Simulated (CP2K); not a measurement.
# Core excitations of trichloroethylene, part 3 of 3

Wanted: line positions and strengths at the Cl L₂,₃ and C K edges of trichloroethylene.

CP2K 2026.2; core excitations of trichloroethylene by linear-response TDDFT with core-valence separation.

So far. Step 7 (Another functional, Cl L₂,₃ edge): The lowest line over the strength cut lies at 202.24 eV, against 199.22 eV (PBEh(45%), aug-pc-1). Step 8 (Another functional, C K edge): Against PBEh(45%) in aug-pc-1, the leading lines move by -12.44 eV (C2, to 269.64) and -12.38 eV (C3, to 270.96); the strength of C2's goes from 0.0548 to 0.0305. The next line of C2 over the strength cut lies 0.31 eV higher, against 1.70.

**9. GW2X on another functional, Cl L₂,₃ edge**

Level of this step: core excitations by linear-response TDDFT with core-valence separation, all-electron GAPW, PBEh(60%), GW2X correction of the core level, spin-orbit coupling (CP2K).

Changed: functional from PBEh(45%) to PBEh(60%) and GW2X switched on. The orbitals of the earlier run with this functional and basis are copied in, so most of the SCF is skipped.

Input file run.inp:

```
&GLOBAL
  PROJECT mol
  RUN_TYPE ENERGY
  PRINT_LEVEL LOW
  PREFERRED_DIAG_LIBRARY SCALAPACK
&END GLOBAL
&FORCE_EVAL
  &DFT
    BASIS_SET_FILE_NAME EMSL_BASIS_SETS
    POTENTIAL_FILE_NAME POTENTIAL
    AUTO_BASIS RI_XAS MEDIUM
    CHARGE 0
    &MGRID
      CUTOFF 300
      REL_CUTOFF 50
      NGRIDS 5
    &END MGRID
    &QS
      METHOD GAPW
    &END QS
    &POISSON
      PERIODIC NONE
      PSOLVER WAVELET
    &END POISSON
    &SCF
      SCF_GUESS RESTART
      EPS_SCF 1.0E-07
      MAX_SCF 60
    &END SCF
    &RELATIVISTIC
      METHOD ZORA
      ZORA_TYPE MP
      TRANSFORMATION ATOM
    &END RELATIVISTIC
    &XC
      &XC_FUNCTIONAL
        &HYB_GGA_XC_PBEH
          _BETA 0.60
        &END HYB_GGA_XC_PBEH
      &END XC_FUNCTIONAL
      &HF
        FRACTION 0.6
        &MEMORY
          MAX_MEMORY 3600
        &END MEMORY
      &END HF
    &END XC
    &XAS_TDP
      &DONOR_STATES
        DEFINE_EXCITED BY_INDEX
        ATOM_LIST 1 4
        STATE_TYPES 2p 2p
        N_SEARCH 17
        LOCALIZE
      &END DONOR_STATES
      TAMM_DANCOFF T
      N_EXCITED 16
      EXCITATIONS RCS_SINGLET
      EXCITATIONS RCS_TRIPLET
      SOC
      GRID Cl 150 200
      &KERNEL
        RI_REGION 3
        &XC_FUNCTIONAL
          &HYB_GGA_XC_PBEH
            _BETA 0.60
          &END HYB_GGA_XC_PBEH
        &END XC_FUNCTIONAL
        &EXACT_EXCHANGE
          FRACTION 0.6
        &END EXACT_EXCHANGE
      &END KERNEL
      &GW2X
      &END GW2X
    &END XAS_TDP
    &LOCALIZE
    &END LOCALIZE
  &END DFT
  &SUBSYS
    &CELL
      ABC 12 12 12
      PERIODIC NONE
    &END CELL
    &TOPOLOGY
      &CENTER_COORDINATES
      &END CENTER_COORDINATES
    &END TOPOLOGY
    &COORD
      Cl    1.926640    0.979242   -0.011135
      C     0.694946   -0.217222   -0.023546
      C    -0.620083    0.060769    0.016527
      Cl   -1.269826    1.649506    0.089413
      Cl   -1.776499   -1.226511   -0.001818
      H     1.044822   -1.245783   -0.069441
    &END COORD
    &KIND Cl
      BASIS_SET aug-pc-1
      POTENTIAL ALL
    &END KIND
    &KIND C
      BASIS_SET aug-pc-1
      POTENTIAL ALL
    &END KIND
    &KIND H
      BASIS_SET aug-pc-1
      POTENTIAL ALL
    &END KIND
  &END SUBSYS
&END FORCE_EVAL
```

The run is started by

```sh
$ OMP_NUM_THREADS=2 cp2k.psmp -i run.inp -o run.out
```

Numbers of over 12 decimals in the logs are rounded to 6 here.

What it wrote:

```text
 [... SCF ...]
 Total energy:                                             -1463.084011
 [...]
  # Start of calculations for donor state of type 2p for atom   1 of kind Cl
    The following localized MO(s) have been associated with the donor state(s)
    based on the overlap with the components of a minimal STO basis:
                                             Spin   MO index     overlap(sum)
                                                1         11          1.45180
[...]
First SOC XAS excitation energy (eV):                    201.273210
    Ionization potentials for XPS (GW2X + SOC):              209.358584
                                                             207.888667
                                                             207.751390
  !===========================================================================!
  !     End of TDDFPT driven X-rays absorption spectroscopy calculations      !
  !===========================================================================!
 ENERGY| Total FORCE_EVAL ( QS ) energy [hartree]          -1460.824713
```

It took 29 s on 2 threads of Arm Neoverse V1, shared host; peak memory 1.4 GiB.

The closing ENERGY line (-1460.825 Ha) differs from the SCF total energy (-1463.084 Ha); it is printed after the GW2X step and isn't used here.

The lowest line over the strength cut lies at 201.50 eV, against 199.22 eV (PBEh(45%), aug-pc-1).

Core ionisation energies at this level: Cl1 207.61/207.74/209.22 and Cl4 207.75/207.89/209.36 eV; the 2p½ level lies 1.54 eV above the 2p3/2 pair.

**10. Another basis, C K edge**

Changed: basis from aug-pc-1 to pc-1.

Input file run.inp:

```
&GLOBAL
  PROJECT mol
  RUN_TYPE ENERGY
  PRINT_LEVEL LOW
  PREFERRED_DIAG_LIBRARY SCALAPACK
&END GLOBAL
&FORCE_EVAL
  &DFT
    BASIS_SET_FILE_NAME EMSL_BASIS_SETS
    POTENTIAL_FILE_NAME POTENTIAL
    AUTO_BASIS RI_XAS MEDIUM
    CHARGE 0
    &MGRID
      CUTOFF 300
      REL_CUTOFF 50
      NGRIDS 5
    &END MGRID
    &QS
      METHOD GAPW
    &END QS
    &POISSON
      PERIODIC NONE
      PSOLVER WAVELET
    &END POISSON
    &SCF
      SCF_GUESS ATOMIC
      EPS_SCF 1.0E-07
      MAX_SCF 60
    &END SCF
    &XC
      &XC_FUNCTIONAL
        &HYB_GGA_XC_PBEH
          _BETA 0.45
        &END HYB_GGA_XC_PBEH
      &END XC_FUNCTIONAL
      &HF
        FRACTION 0.45
        &MEMORY
          MAX_MEMORY 3600
        &END MEMORY
      &END HF
    &END XC
    &XAS_TDP
      &DONOR_STATES
        DEFINE_EXCITED BY_INDEX
        ATOM_LIST 2 3
        STATE_TYPES 1s 1s
        N_SEARCH 17
        LOCALIZE
      &END DONOR_STATES
      TAMM_DANCOFF T
      N_EXCITED 30
      GRID C 150 200
      &KERNEL
        RI_REGION 3
        &XC_FUNCTIONAL
          &HYB_GGA_XC_PBEH
            _BETA 0.45
          &END HYB_GGA_XC_PBEH
        &END XC_FUNCTIONAL
        &EXACT_EXCHANGE
          FRACTION 0.45
        &END EXACT_EXCHANGE
      &END KERNEL
    &END XAS_TDP
    &LOCALIZE
    &END LOCALIZE
  &END DFT
  &SUBSYS
    &CELL
      ABC 12 12 12
      PERIODIC NONE
    &END CELL
    &TOPOLOGY
      &CENTER_COORDINATES
      &END CENTER_COORDINATES
    &END TOPOLOGY
    &COORD
      Cl    1.926640    0.979242   -0.011135
      C     0.694946   -0.217222   -0.023546
      C    -0.620083    0.060769    0.016527
      Cl   -1.269826    1.649506    0.089413
      Cl   -1.776499   -1.226511   -0.001818
      H     1.044822   -1.245783   -0.069441
    &END COORD
    &KIND Cl
      BASIS_SET pc-1
      POTENTIAL ALL
    &END KIND
    &KIND C
      BASIS_SET pc-1
      POTENTIAL ALL
    &END KIND
    &KIND H
      BASIS_SET pc-1
      POTENTIAL ALL
    &END KIND
  &END SUBSYS
&END FORCE_EVAL
```

What it wrote:

```text
 [... SCF ...]
 Total energy:                                             -1456.893446
 [...]
  # Start of calculations for donor state of type 1s for atom   2 of kind C
    The following localized MO(s) have been associated with the donor state(s)
    based on the overlap with the components of a minimal STO basis:
                                             Spin   MO index     overlap(sum)
                                                1          5          0.99802
[...]
Mulliken population analysis retricted to the associated MO(s) yields:
                                                  Spin  MO index     charge
                                                     1         4      0.998
    Calculations done:
    First singlet XAS excitation energy (eV):                283.207535
  !===========================================================================!
  !     End of TDDFPT driven X-rays absorption spectroscopy calculations      !
  !===========================================================================!
 ENERGY| Total FORCE_EVAL ( QS ) energy [hartree]          -1456.893446
```

Run time: 49 s. Hardware: 2 threads; peak memory 1.1 GiB; 70 s of CPU time.

Against PBEh(45%) in aug-pc-1, the leading lines move by -0.10 eV (C2, to 281.98) and -0.13 eV (C3, to 283.21). The next line of C2 over the strength cut lies 1.79 eV higher, against 1.70.

| atom | energy (eV) | states | strength, one atom |
| --- | --- | --- | --- |
| C2 (bonded to C, Cl and H) | 281.98 | 1 | 0.0556 |
|  | 283.77 | 1 | 0.0475 |
|  | 285.94 | 1 | 0.0162 |
|  | 286.29 | 1 | 0.0036 |
| C3 (bonded to C and 2 Cl) | 283.21 | 1 | 0.0598 |
|  | 284.81 | 1 | 0.0574 |
|  | 285.00 | 1 | 0.0419 |
|  | 288.69 | 1 | 0.0092 |

**11. Another basis, Cl L₂,₃ edge**

Changed: basis from aug-pc-1 to pc-1.

Input file run.inp:

```
&GLOBAL
  PROJECT mol
  RUN_TYPE ENERGY
  PRINT_LEVEL LOW
  PREFERRED_DIAG_LIBRARY SCALAPACK
&END GLOBAL
&FORCE_EVAL
  &DFT
    BASIS_SET_FILE_NAME EMSL_BASIS_SETS
    POTENTIAL_FILE_NAME POTENTIAL
    AUTO_BASIS RI_XAS MEDIUM
    CHARGE 0
    &MGRID
      CUTOFF 300
      REL_CUTOFF 50
      NGRIDS 5
    &END MGRID
    &QS
      METHOD GAPW
    &END QS
    &POISSON
      PERIODIC NONE
      PSOLVER WAVELET
    &END POISSON
    &SCF
      SCF_GUESS ATOMIC
      EPS_SCF 1.0E-07
      MAX_SCF 60
    &END SCF
    &RELATIVISTIC
      METHOD ZORA
      ZORA_TYPE MP
      TRANSFORMATION ATOM
    &END RELATIVISTIC
    &XC
      &XC_FUNCTIONAL
        &HYB_GGA_XC_PBEH
          _BETA 0.45
        &END HYB_GGA_XC_PBEH
      &END XC_FUNCTIONAL
      &HF
        FRACTION 0.45
        &MEMORY
          MAX_MEMORY 3600
        &END MEMORY
      &END HF
    &END XC
    &XAS_TDP
      &DONOR_STATES
        DEFINE_EXCITED BY_INDEX
        ATOM_LIST 1 4
        STATE_TYPES 2p 2p
        N_SEARCH 17
        LOCALIZE
      &END DONOR_STATES
      TAMM_DANCOFF T
      N_EXCITED 16
      EXCITATIONS RCS_SINGLET
      EXCITATIONS RCS_TRIPLET
      SOC
      GRID Cl 150 200
      &KERNEL
        RI_REGION 3
        &XC_FUNCTIONAL
          &HYB_GGA_XC_PBEH
            _BETA 0.45
          &END HYB_GGA_XC_PBEH
        &END XC_FUNCTIONAL
        &EXACT_EXCHANGE
          FRACTION 0.45
        &END EXACT_EXCHANGE
      &END KERNEL
    &END XAS_TDP
    &LOCALIZE
    &END LOCALIZE
  &END DFT
  &SUBSYS
    &CELL
      ABC 12 12 12
      PERIODIC NONE
    &END CELL
    &TOPOLOGY
      &CENTER_COORDINATES
      &END CENTER_COORDINATES
    &END TOPOLOGY
    &COORD
      Cl    1.926640    0.979242   -0.011135
      C     0.694946   -0.217222   -0.023546
      C    -0.620083    0.060769    0.016527
      Cl   -1.269826    1.649506    0.089413
      Cl   -1.776499   -1.226511   -0.001818
      H     1.044822   -1.245783   -0.069441
    &END COORD
    &KIND Cl
      BASIS_SET pc-1
      POTENTIAL ALL
    &END KIND
    &KIND C
      BASIS_SET pc-1
      POTENTIAL ALL
    &END KIND
    &KIND H
      BASIS_SET pc-1
      POTENTIAL ALL
    &END KIND
  &END SUBSYS
&END FORCE_EVAL
```

What it wrote:

```text
 [... SCF ...]
 Total energy:                                             -1463.004235
 [...]
  # Start of calculations for donor state of type 2p for atom   1 of kind Cl
    The following localized MO(s) have been associated with the donor state(s)
    based on the overlap with the components of a minimal STO basis:
                                             Spin   MO index     overlap(sum)
                                                1         11          1.45016
[...]
1        15      1.000
    Calculations done:
    First singlet XAS excitation energy (eV):                199.891990
    First triplet XAS excitation energy (eV):                199.625908
    First SOC XAS excitation energy (eV):                    199.105659
  !===========================================================================!
  !     End of TDDFPT driven X-rays absorption spectroscopy calculations      !
  !===========================================================================!
 ENERGY| Total FORCE_EVAL ( QS ) energy [hartree]          -1463.004235
```

Run time: 47 s. Hardware: 2 threads; peak memory 1.1 GiB; 69 s of CPU time.

The lowest line over the strength cut lies at 199.28 eV, against 199.22 eV (PBEh(45%), aug-pc-1).

| atom | energy (eV) | states | strength, one atom |
| --- | --- | --- | --- |
| Cl1 (bonded to C) | 199.43 | 2 | 0.0078 |
|  | 200.62 | 1 | 0.0003 |
|  | 200.94 | 2 | 0.0055 |
|  | 203.55 | 4 | 0.0007 |
| Cl4 (bonded to C) | 199.28 | 2 | 0.0076 |
|  | 200.77 | 1 | 0.0017 |
|  | 200.79 | 1 | 0.0018 |
|  | 200.82 | 3 | 0.0021 |

**12. The Cl L₂,₃ edge level by level**

| level | exact exchange (%) | Cl1 (eV) | Cl4 (eV) |
| --- | --- | --- | --- |
| PBEh(45%) | 45 | 199.4 | 199.2 |
| PBEh(60%) | 60 | 202.4 | 202.2 |
| PBEh(45%) + GW2X | 45 | 203.1 | 202.9 |
| PBEh(60%) + GW2X | 60 | 201.8 | 201.5 |

First maxima of the broadened partial spectra.

**13. The C K edge level by level**

| level | exact exchange (%) | C2 (eV) | C3 (eV) |
| --- | --- | --- | --- |
| PBE | 0 | 269.64 | 270.96 |
| PBEh(45%) | 45 | 282.08 | 283.34 |
| PBEh(45%) + GW2X | 45 | 287.01 | 287.82 |

Leading lines.

**14. Summary of results**

| Property | Result |
| --- | --- |
| C 1s ionisation energy, PBEh(45%) + GW2X | C2 293.12 and C3 294.02 eV |
| Cl L₂,₃ edge, leading lines, PBEh(45%) + GW2X | Cl1 203.06 eV and Cl4 202.85 eV |
| C K edge, leading lines, PBEh(45%) + GW2X | C2 287.01 eV and C3 287.82 eV |

In words: At PBEh(45%) + GW2X the leading lines run from Cl4 (bonded to C) to Cl1 (bonded to C) over 0.21 eV. At the C K edge the leading line of C2 moves from 269.6 eV (PBE) to 282.1 eV (PBEh(45%)); with GW2X it lies at 287.0 eV (PBEh(45%)). At PBEh(45%) + GW2X the leading lines run from C2 (bonded to C, Cl and H) to C3 (bonded to C and 2 Cl) over 0.81 eV. Lines are vertical, at one geometry, with no vibrational structure. GW2X ionisation energies and lines can be off by 1 to 2 eV either way, and a good line position may hide errors that cancel. Atoms with the same bonds but other surroundings in this conformer are left out. Rydberg lines, and the discretised continuum above threshold, depend on the basis and the box.

[Banner, clock and machine lines of the logs are left out without a mark of their own.]

[Logs are printed without paths, hosts, clocks, repeated set-up lines and the standing remarks that a program may print on its own settings, such as how far it seeks lower states.]

[Hosts, paths, dates, database ids (printed as entryN), source tags and the programs' standing remarks are cut or masked in the printed files.]
